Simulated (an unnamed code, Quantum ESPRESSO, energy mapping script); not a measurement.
**Spin model of CrCuO2 in the delafossite structure from collinear orders**

Aim: the exchange couplings of CrCuO2 in the delafossite structure from the energies of a few collinear orders, and the ordering temperature that they give.

Method: PBE with U = 3.78 eV on Cr d, ortho-atomic projectors, cutoff 340 eV; plane waves, U on orthogonalised atomic orbitals unless named otherwise, collinear spin, no spin–orbit coupling, in Quantum ESPRESSO 7.5.

## 1. The structure

Symmetry: R-3m, No. 166, trigonal system. The conventional cell has a = 2.968 Å, b = 2.968 Å, c = 16.877 Å, α = 90.00°, β = 90.00°, γ = 120.00°. Cu has 2 O at 1.82 Å nearest. Cr has 6 O at 1.98 Å nearest. Nearest to O lie 1 Cu at 1.82 Å and 3 Cr at 1.98 Å. delafossite prototype, lattice guessed from radii. Farther neighbours and most contacts between anions are not listed.

This cell was built for the study (delafossite prototype, lattice guessed from radii), not taken from an experiment; the compound need not form in this structure.

The cell was relaxed beforehand in the unnamed code under PBEsol with U = 3.68 eV on Cr d, ortho-atomic projectors, D3(BJ) dispersion, from parallel moments.

A Hubbard U penalises fractional filling of the shell. It raises the cost of virtual hops to the neighbours, so couplings that rest on such hops usually weaken. These runs use Quantum ESPRESSO. Settings are also changed on purpose: cutoff 340 eV.

## 2. Run 1 (parallel; cell A, 8 atoms)

The parallel order is the zero of energy for this cell and mesh.

The potential files are GBRV's for PBE; pw.x takes the functional from them. The tables below number the atoms in the order of the source structure, while pw.in lists the atoms with a U first.

File pw.in:

```
&control
  calculation = 'scf'
  prefix = 'pw'
  outdir = './tmp/'
  pseudo_dir = './pseudo/'
  verbosity = 'low'
/
&system
  ibrav = 0
  nat = 8
  ntyp = 3
  ecutwfc = 24.9895
  ecutrho = 199.916
  nbnd = 67
  occupations = 'smearing'
  smearing = 'fd'
  degauss = 0.00367493
  nspin = 2
  starting_magnetization(1) = 0.2143
/
&electrons
  conv_thr = 2.0e-08
  electron_maxstep = 120
  mixing_beta = 0.3
  mixing_mode = 'plain'
/
ATOMIC_SPECIES
  Cr 51.9961 Cr.upf
  Cu 63.5460 Cu.upf
  O 15.9990 O.upf
CELL_PARAMETERS angstrom
  -1.48403568 2.57042520 0.00000000
  -4.45210704 -2.57042520 0.00000000
  1.48403568 0.85680840 5.62551626
ATOMIC_POSITIONS crystal
  Cr 0.50000000 0.00000000 0.50000000
  Cr 0.00000000 0.50000000 0.50000000
  Cu 0.50000000 0.50000000 0.00000000
  Cu 0.00000000 0.00000000 0.00000000
  O 0.50000000 0.60767756 0.32303268
  O 0.00000000 0.10767756 0.32303268
  O 0.50000000 0.39232244 0.67696732
  O 0.00000000 0.89232244 0.67696732
K_POINTS automatic
  7 4 4 0 0 0
HUBBARD {ortho-atomic}
U Cr-3d 3.78
```

Launch:

```sh
> OMP_NUM_THREADS=1 mpirun -n 8 pw.x -nk 8 -in pw.in > pw.out
```

The program printed:

```text
Program PWSCF v.7.5 starts
[...]
unit-cell volume          =     579.2530 (a.u.)^3
     number of atoms/cell      =            8
[...]
number of electrons       =        90.00
     number of Kohn-Sham states=           67
     kinetic-energy cutoff     =      24.9895  Ry
     charge density cutoff     =     199.9160  Ry
     scf convergence threshold =      2.0E-08
[...]
Exchange-correlation= SLA  PW   PBE  PBE
[...]
Hubbard projectors: ortho-atomic
     Hubbard parameters of DFT+U (Dudarev formulation) in eV:
[...]
atomic species   magnetization
[...]
4 Sym. Ops., with inversion, found
[...]
number of k points=    40  Fermi-Dirac smearing, width (Ry)=  0.0037
[...]
Number of occupied Hubbard levels =    6.8000
     Atomic wfc used for Hubbard projectors are orthogonalized
[...]
iteration #  1     ecut=    24.99 Ry     beta= 0.30
[...]
Number of occupied Hubbard levels =    8.5926
[...]
total energy              =   -1279.52885474 Ry
     estimated scf accuracy    <      18.23136979 Ry
     total magnetization       =     6.96 Bohr mag/cell
     absolute magnetization    =     7.69 Bohr mag/cell
     iteration #  2     ecut=    24.99 Ry     beta= 0.30
[...]
total energy              =   -1284.31411603 Ry
     estimated scf accuracy    <      19.30813204 Ry
     total magnetization       =     2.10 Bohr mag/cell
     absolute magnetization    =     3.59 Bohr mag/cell
     iteration #  3     ecut=    24.99 Ry     beta= 0.30
[...]
total energy              =   -1286.03942820 Ry
     estimated scf accuracy    <       2.23872106 Ry
     total magnetization       =     6.00 Bohr mag/cell
     absolute magnetization    =     6.92 Bohr mag/cell
     iteration #  4     ecut=    24.99 Ry     beta= 0.30
[...]
total energy              =   -1286.18936337 Ry
     estimated scf accuracy    <       0.59429189 Ry
     total magnetization       =     6.00 Bohr mag/cell
     absolute magnetization    =     6.59 Bohr mag/cell
     iteration #  5     ecut=    24.99 Ry     beta= 0.30
[...]
total energy              =   -1286.07310840 Ry
     estimated scf accuracy    <       0.39340492 Ry
     total magnetization       =     6.00 Bohr mag/cell
     absolute magnetization    =     6.58 Bohr mag/cell
     iteration #  6     ecut=    24.99 Ry     beta= 0.30
[...]
total energy              =   -1286.12725252 Ry
     estimated scf accuracy    <       0.17935524 Ry
     total magnetization       =     6.00 Bohr mag/cell
     absolute magnetization    =     6.64 Bohr mag/cell
     iteration #  7     ecut=    24.99 Ry     beta= 0.30
[...]
total energy              =   -1286.16374098 Ry
     estimated scf accuracy    <       0.02403854 Ry
     total magnetization       =     6.00 Bohr mag/cell
     absolute magnetization    =     6.54 Bohr mag/cell
     iteration #  8     ecut=    24.99 Ry     beta= 0.30
[...]
total energy              =   -1286.16471388 Ry
     estimated scf accuracy    <       0.00411570 Ry
     total magnetization       =     6.00 Bohr mag/cell
     absolute magnetization    =     6.51 Bohr mag/cell
     iteration #  9     ecut=    24.99 Ry     beta= 0.30
[...]
total energy              =   -1286.16566011 Ry
     estimated scf accuracy    <       0.00027398 Ry
     total magnetization       =     6.00 Bohr mag/cell
     absolute magnetization    =     6.46 Bohr mag/cell
     iteration # 10     ecut=    24.99 Ry     beta= 0.30
[...]
total energy              =   -1286.16593400 Ry
     estimated scf accuracy    <       0.00024277 Ry
     total magnetization       =     6.00 Bohr mag/cell
     absolute magnetization    =     6.43 Bohr mag/cell
     iteration # 11     ecut=    24.99 Ry     beta= 0.30
[...]
total energy              =   -1286.16604218 Ry
     estimated scf accuracy    <       0.00003793 Ry
     total magnetization       =     6.00 Bohr mag/cell
     absolute magnetization    =     6.43 Bohr mag/cell
     iteration # 12     ecut=    24.99 Ry     beta= 0.30
[...]
total energy              =   -1286.16611357 Ry
     estimated scf accuracy    <       0.00003199 Ry
     total magnetization       =     6.00 Bohr mag/cell
     absolute magnetization    =     6.42 Bohr mag/cell
     iteration # 13     ecut=    24.99 Ry     beta= 0.30
[...]
total energy              =   -1286.16615599 Ry
     estimated scf accuracy    <       0.00000217 Ry
     total magnetization       =     6.00 Bohr mag/cell
     absolute magnetization    =     6.41 Bohr mag/cell
     iteration # 14     ecut=    24.99 Ry     beta= 0.30
[...]
total energy              =   -1286.16617220 Ry
     estimated scf accuracy    <       0.00000018 Ry
[...]
SPIN  2
     eigenvalues:
[...]
eigenvectors (columns):
[...]
occupation matrix ns (before diag.):
       0.044  0.000  0.000  0.000  0.000
       0.000  0.140 -0.000  0.000  0.069
       0.000 -0.000  0.140  0.069  0.000
       0.000  0.000  0.069  0.115 -0.000
       0.000  0.069  0.000 -0.000  0.115
     Number of occupied Hubbard levels =    8.3119
 ------ SPIN UP ------------
          k = 0.0000 0.0000 0.0000 (  1207 PWs)   bands (ev):
  -100.6303-100.6153 -61.8783 -61.8549 -58.0430 -58.0258 -57.8069 -57.8069
   -57.7894 -57.7504 -33.1479 -33.0431 -33.0337 -33.0208 -33.0206 -33.0154
    -8.4319  -7.2505  -6.9481  -6.8571   3.3100   3.7762   5.7645   5.8839
     5.9863   5.9865   6.6497   7.7124   8.0248   8.0404   8.2137   8.3419
     8.7334   8.7334   9.1988   9.1989   9.2493   9.4287   9.4894   9.4935
    10.0250  10.0250  10.4270  10.4583  10.4584  10.7660  11.0241  11.8119
    14.2492  14.2689  14.8411  14.9659  14.9662  14.9666  18.6079  18.8196
    20.6482  21.1971  24.2783  24.5716  24.6730  24.8227  26.1704  26.6485
    29.0289  29.0289  30.1896
          k = 0.0000 0.0000 0.1319 (  1233 PWs)   bands (ev):
  -100.6388-100.6288 -61.8803 -61.8576 -58.0593 -58.0557 -57.8154 -57.8113
   -57.8112 -57.7812 -33.1738 -33.0671 -33.0618 -33.0260 -33.0248 -33.0246
    -8.3676  -7.2094  -6.9966  -6.9612   3.6711   3.8566   5.4609   6.0042
     6.0044   6.1872   6.6518   7.0578   7.1998   7.7950   8.2175   8.7104
[...]
28.7846  28.7846  30.0497
          k =-0.0000 0.0000-0.2638 (  1238 PWs)   bands (ev):
  -100.6399-100.6310 -61.8805 -61.8582 -58.0673 -58.0665 -57.8122 -57.8122
[...]
28.6168  28.6168  29.9310
          k =-0.1250-0.0722 0.0440 (  1226 PWs)   bands (ev):
  -100.6314-100.6288 -61.8752 -61.8608 -58.0536 -58.0338 -57.8093 -57.8084
[...]
27.3250  27.6635  28.2599
          k =-0.1250-0.0722 0.1759 (  1222 PWs)   bands (ev):
  -100.6319-100.6221 -61.8755 -61.8589 -58.0539 -58.0467 -57.8076 -57.7940
[...]
27.8527  28.0472  28.0734
          k =-0.1250-0.0722-0.2198 (  1234 PWs)   bands (ev):
  -100.6395-100.6251 -61.8775 -61.8593 -58.0599 -58.0497 -57.8236 -57.8107
[...]
[... cut ...]
[...]
26.6272  26.8687  27.6658
          k =-0.1429 0.2474 0.1319 (  1229 PWs)   bands (ev):
  -100.6565-100.6518 -58.6708 -58.6556 -58.0813 -58.0720 -57.8317 -57.8280
[...]
26.7581  27.0239  27.8611
          k =-0.1429 0.2474-0.2638 (  1218 PWs)   bands (ev):
  -100.6526-100.6455 -58.6701 -58.6542 -58.0702 -58.0610 -57.8267 -57.8174
[...]
26.2401  27.3519  27.9447
          k =-0.2679 0.1753 0.0440 (  1215 PWs)   bands (ev):
  -100.6494-100.6462 -58.6662 -58.6576 -58.0787 -58.0597 -57.8258 -57.8191
[...]
26.5649  27.0938  28.1945
          k =-0.2679 0.1753 0.1759 (  1220 PWs)   bands (ev):
  -100.6515-100.6469 -58.6664 -58.6581 -58.0751 -58.0691 -57.8375 -57.8165
[...]
26.6511  27.0536  27.5527
          k =-0.2679 0.1753-0.2198 (  1224 PWs)   bands (ev):
[...]
k =-0.2679 0.1753-0.0879 (  1215 PWs)   bands (ev):
[...]
k = 0.1071 0.3918-0.0879 (  1222 PWs)   bands (ev):
[...]
k = 0.1071 0.3918 0.0440 (  1222 PWs)   bands (ev):
[...]
k = 0.1071 0.3918-0.3517 (  1220 PWs)   bands (ev):
[...]
k =-0.2143 0.3712 0.0000 (  1223 PWs)   bands (ev):
[...]
k =-0.2143 0.3712 0.1319 (  1216 PWs)   bands (ev):
[...]
k =-0.2143 0.3712-0.2638 (  1210 PWs)   bands (ev):
[...]
k =-0.3393 0.2990 0.0440 (  1213 PWs)   bands (ev):
[...]
k =-0.3393 0.2990 0.1759 (  1212 PWs)   bands (ev):
[...]
k =-0.3393 0.2990-0.2198 (  1211 PWs)   bands (ev):
  -100.6519-100.6427 -58.6606 -58.6551 -58.0800 -58.0714 -57.8260 -57.8096
[...]
26.8843  26.9842  27.3174
          k =-0.3393 0.2990-0.0879 (  1211 PWs)   bands (ev):
  -100.6495-100.6443 -58.6601 -58.6555 -58.0773 -58.0713 -57.8189 -57.8106
[...]
27.1595  27.4111  27.7428
          k = 0.0357 0.5155-0.0879 (  1214 PWs)   bands (ev):
  -100.6493-100.6493 -58.6586 -58.6586 -58.0841 -58.0841 -57.8186 -57.8186
[...]
26.8692  26.8692  28.0663
          k = 0.0357 0.5155 0.0440 (  1205 PWs)   bands (ev):
  -100.6471-100.6396 -58.6578 -58.6562 -58.0730 -58.0631 -57.8196 -57.8080
[...]
26.7926  27.0313  27.6782
          k = 0.0357 0.5155-0.3517 (  1214 PWs)   bands (ev):
  -100.6478-100.6478 -58.6578 -58.6578 -58.0806 -58.0806 -57.8285 -57.8285
[...]
6.2835   6.2835   7.1883   7.1884   7.7438   7.7439   8.0050   8.0051
     9.3144   9.3144  10.3166  10.3166  10.5028  10.5028  10.8871  10.8872
    11.4987  11.4988  14.5489  14.5490  15.0516  15.0517  16.0550  16.0550
    16.1371  16.1371  16.5479  16.5480  16.8904  16.8905  19.1214  19.1215
    21.6419  21.6419  24.4360  24.4360  24.6287  24.6288  25.7281  25.7281
    26.9505  26.9505  27.6445
     the Fermi energy is    12.5915 ev
!    total energy              =   -1286.16618769 Ry
     estimated scf accuracy    <          7.9E-09 Ry
     smearing contrib. (-TS)   =      -0.00000000 Ry
     internal energy E=F+TS    =   -1286.16618769 Ry
     The total energy is F=E-TS. E is the sum of the following terms:
     one-electron contribution =    -823.40418110 Ry
     hartree contribution      =     457.80378274 Ry
     xc contribution           =    -151.88097656 Ry
     ewald contribution        =    -768.94045595 Ry
     Hubbard energy            =       0.25564318 Ry
     total magnetization       =     6.00 Bohr mag/cell
     absolute magnetization    =     6.40 Bohr mag/cell
     convergence has been achieved in  16 iterations
=------------------------------------------------------------------------------=
   JOB DONE.
=------------------------------------------------------------------------------=
```

Wall time 25 s (8 MPI ranks of Arm Neoverse V2, shared host); peak memory 0.74 GiB.

The run ends ferromagnetic.

## 3. Run 2 (compensated +−; cell A, 8 atoms)

This order reverses 4 of the 6 neighbours at 2.97 Å, 4 of the 6 neighbours at 5.14 Å and 4 of the 6 neighbours at 5.88 Å, counted for an average magnetic atom.

Changes to pw.in since step 2:

```diff
@@ -10,6 +10,6 @@
   nat = 8
-  ntyp = 3
+  ntyp = 4
   ecutwfc = 24.9895
   ecutrho = 199.916
-  nbnd = 67
+  nbnd = 64
   occupations = 'smearing'
@@ -19,2 +19,3 @@
   starting_magnetization(1) = 0.2143
+  starting_magnetization(2) = -0.2143
 /
@@ -27,3 +28,4 @@
 ATOMIC_SPECIES
-  Cr 51.9961 Cr.upf
+  Cr1 51.9961 Cr.upf
+  Cr2 51.9961 Cr.upf
   Cu 63.5460 Cu.upf
@@ -35,4 +37,4 @@
 ATOMIC_POSITIONS crystal
-  Cr 0.50000000 0.00000000 0.50000000
-  Cr 0.00000000 0.50000000 0.50000000
+  Cr1 0.50000000 0.00000000 0.50000000
+  Cr2 0.00000000 0.50000000 0.50000000
   Cu 0.50000000 0.50000000 0.00000000
@@ -46,2 +48,3 @@
 HUBBARD {ortho-atomic}
-U Cr-3d 3.78
+U Cr1-3d 3.78
+U Cr2-3d 3.78
```

The program printed:

```text
[banner, memory and clock lines left out]
Program PWSCF v.7.5 starts
[...]
unit-cell volume          =     579.2530 (a.u.)^3
     number of atoms/cell      =            8
[...]
number of electrons       =        90.00
     number of Kohn-Sham states=           64
     kinetic-energy cutoff     =      24.9895  Ry
     charge density cutoff     =     199.9160  Ry
     scf convergence threshold =      2.0E-08
[...]
Exchange-correlation= SLA  PW   PBE  PBE
[...]
Hubbard projectors: ortho-atomic
     Hubbard parameters of DFT+U (Dudarev formulation) in eV:
[...]
atomic species   magnetization
[...]
4 Sym. Ops., with inversion, found
[...]
number of k points=    40  Fermi-Dirac smearing, width (Ry)=  0.0037
[...]
Number of occupied Hubbard levels =    6.8000
     Atomic wfc used for Hubbard projectors are orthogonalized
[...]
iteration #  1     ecut=    24.99 Ry     beta= 0.30
[...]
Number of occupied Hubbard levels =    8.5541
[...]
total energy              =   -1279.56627229 Ry
     estimated scf accuracy    <      18.16559599 Ry
     total magnetization       =     0.00 Bohr mag/cell
     absolute magnetization    =     7.33 Bohr mag/cell
     iteration #  2     ecut=    24.99 Ry     beta= 0.30
[...]
total energy              =   -1284.34437168 Ry
     estimated scf accuracy    <      18.70154119 Ry
     total magnetization       =    -0.00 Bohr mag/cell
     absolute magnetization    =     3.31 Bohr mag/cell
     iteration #  3     ecut=    24.99 Ry     beta= 0.30
[...]
total energy              =   -1286.03991193 Ry
     estimated scf accuracy    <       2.18172271 Ry
     total magnetization       =     0.00 Bohr mag/cell
     absolute magnetization    =     6.84 Bohr mag/cell
[...]
total energy              =   -1286.16673073 Ry
[...]
iteration # 15     ecut=    24.99 Ry     beta= 0.30
[...]
total energy              =   -1286.16673838 Ry
     estimated scf accuracy    <       0.00000006 Ry
     total magnetization       =     0.00 Bohr mag/cell
     absolute magnetization    =     6.36 Bohr mag/cell
     iteration # 16     ecut=    24.99 Ry     beta= 0.30
[...]
Magnetic moment per site  (integrated on atomic sphere of radius R)
     atom   1 (R=0.275)  charge= 10.9331  magn=  2.4983
     atom   2 (R=0.275)  charge= 10.9308  magn= -2.4975
[...]
-8.4080  -7.2449  -6.9502  -6.8646   3.6719   4.2043   5.9515   6.0036
     6.3961   6.5037   6.8890   7.7245   8.0320   8.0345   8.2505   8.6380
[...]
k = 0.0000 0.0000 0.1319 (  1233 PWs)   bands (ev):
  -100.6440-100.6190 -61.9071 -58.7403 -58.0727 -58.0403 -57.8210 -57.8086
[...]
k =-0.0000 0.0000-0.2638 (  1238 PWs)   bands (ev):
  -100.6454-100.6209 -61.9075 -58.7407 -58.0820 -58.0498 -57.8197 -57.8096
[...]
k =-0.1250-0.0722 0.0440 (  1226 PWs)   bands (ev):
[...]
k =-0.1250-0.0722 0.1759 (  1222 PWs)   bands (ev):
[...]
[... cut ...]
[...]
k =-0.1429 0.2474 0.0000 (  1231 PWs)   bands (ev):
[...]
k =-0.1429 0.2474 0.1319 (  1229 PWs)   bands (ev):
[...]
k =-0.1429 0.2474-0.2638 (  1218 PWs)   bands (ev):
[...]
k =-0.2679 0.1753 0.0440 (  1215 PWs)   bands (ev):
[...]
k =-0.2679 0.1753-0.2198 (  1224 PWs)   bands (ev):
[...]
k =-0.2679 0.1753-0.0879 (  1215 PWs)   bands (ev):
[...]
k = 0.1071 0.3918-0.0879 (  1222 PWs)   bands (ev):
[...]
k = 0.1071 0.3918 0.0440 (  1222 PWs)   bands (ev):
[...]
k = 0.1071 0.3918-0.3517 (  1220 PWs)   bands (ev):
[...]
k =-0.2143 0.3712-0.2638 (  1210 PWs)   bands (ev):
[...]
k =-0.3393 0.2990 0.0440 (  1213 PWs)   bands (ev):
[...]
k =-0.3393 0.2990 0.1759 (  1212 PWs)   bands (ev):
[...]
k =-0.3393 0.2990-0.2198 (  1211 PWs)   bands (ev):
[...]
k =-0.3393 0.2990-0.0879 (  1211 PWs)   bands (ev):
[...]
k = 0.0357 0.5155-0.0879 (  1214 PWs)   bands (ev):
[...]
k = 0.0357 0.5155 0.0440 (  1205 PWs)   bands (ev):
  -100.6313-100.6071 -61.8944 -58.7269 -58.0589 -58.0252 -57.7996 -57.7892
[...]
k = 0.0357 0.5155-0.3517 (  1214 PWs)   bands (ev):
  -100.6352-100.6122 -61.8960 -58.7277 -58.0708 -58.0386 -57.8118 -57.8048
[...]
15.0128  15.7285  15.7636  16.0283  16.4665  16.7008  19.0476  19.0607
    21.3931  21.4145  24.3253  24.3554  24.4263  24.6020  24.9031  25.5103
     the Fermi energy is    12.6681 ev
!    total energy              =   -1286.16674587 Ry
     estimated scf accuracy    <          6.6E-09 Ry
     smearing contrib. (-TS)   =      -0.00000000 Ry
     internal energy E=F+TS    =   -1286.16674587 Ry
     The total energy is F=E-TS. E is the sum of the following terms:
     one-electron contribution =    -823.36253310 Ry
     hartree contribution      =     457.74845521 Ry
     xc contribution           =    -151.86983456 Ry
     ewald contribution        =    -768.94045595 Ry
     Hubbard energy            =       0.25762254 Ry
     total magnetization       =     0.00 Bohr mag/cell
     absolute magnetization    =     6.36 Bohr mag/cell
     convergence has been achieved in  16 iterations
```

It took 25 s on 8 MPI ranks; peak memory 0.76 GiB.

The run ends antiferromagnetic, 3.80 meV a magnetic atom below the parallel order of its cell.

## 4. Order 3: parallel, cell B of 12 atoms

A new cell needs its own zero of energy.

File pw.in:

```
&control
  calculation = 'scf'
  prefix = 'pw'
  outdir = './tmp/'
  pseudo_dir = './pseudo/'
  verbosity = 'low'
/
&system
  ibrav = 0
  nat = 12
  ntyp = 3
  ecutwfc = 24.9895
  ecutrho = 199.916
  nbnd = 99
  occupations = 'smearing'
  smearing = 'fd'
  degauss = 0.00367493
  nspin = 2
  starting_magnetization(1) = 0.2143
/
&electrons
  conv_thr = 3.0e-08
  electron_maxstep = 120
  mixing_beta = 0.3
  mixing_mode = 'plain'
/
ATOMIC_SPECIES
  Cr 51.9961 Cr.upf
  Cu 63.5460 Cu.upf
  O 15.9990 O.upf
CELL_PARAMETERS angstrom
  -2.96807136 0.00000000 0.00000000
  0.00000000 -3.42723360 -5.62551626
  1.48403568 -4.28404199 5.62551626
ATOMIC_POSITIONS crystal
  Cr 0.66666667 0.83333333 0.33333333
  Cr 0.00000000 0.50000000 0.00000000
  Cr 0.33333333 0.16666667 0.66666667
  Cu 0.33333333 0.66666667 0.66666667
  Cu 0.66666667 0.33333333 0.33333333
  Cu 0.00000000 0.00000000 0.00000000
  O 0.40511837 0.48720407 0.81023675
  O 0.73845171 0.15387073 0.47690341
  O 0.07178504 0.82053740 0.14357008
  O 0.92821496 0.17946260 0.85642992
  O 0.26154829 0.84612927 0.52309659
  O 0.59488163 0.51279593 0.18976325
K_POINTS automatic
  7 4 7 0 0 0
HUBBARD {ortho-atomic}
U Cr-3d 3.78
```

The program printed:

```text
[banner, memory and clock lines left out]
Program PWSCF v.7.5 starts
[...]
unit-cell volume          =     868.8795 (a.u.)^3
     number of atoms/cell      =           12
[...]
number of electrons       =       135.00
     number of Kohn-Sham states=           99
     kinetic-energy cutoff     =      24.9895  Ry
     charge density cutoff     =     199.9160  Ry
[...]
The total energy is F=E-TS. E is the sum of the following terms:
     one-electron contribution =   -1235.10690832 Ry
     hartree contribution      =     686.70430804 Ry
     xc contribution           =    -227.82160703 Ry
     ewald contribution        =   -1153.41068446 Ry
     Hubbard energy            =       0.38349462 Ry
     total magnetization       =     9.00 Bohr mag/cell
     absolute magnetization    =     9.61 Bohr mag/cell
     convergence has been achieved in  16 iterations
[key lines of the parts left out:]
!    total energy              =   -1929.25139715 Ry
the Fermi energy is    12.5699 ev
```

Run time: 1.7 min. Hardware: 8 MPI ranks; peak memory 1.2 GiB.

The run ends ferromagnetic. For each magnetic atom its energy differs from the parallel run of the first cell by -9.59 meV, an error that one common reference would have brought in.

(Part 1 of 2 ends here.)

[Logs and program files are shortened in this print: banners, set-up blocks, solver, clock and traceback lines can be left out without a mark of their own.]

[Logs are printed without paths, hosts, clocks, repeated set-up lines and the standing remarks that a program may print on its own settings, such as how far it seeks lower states.]

[Hosts, paths, dates, database ids (printed as entryN), source tags and the programs' standing remarks are cut or masked in the printed files.]

[Where a cell is said to come from a database of computed structures, the database is the Materials Project.]
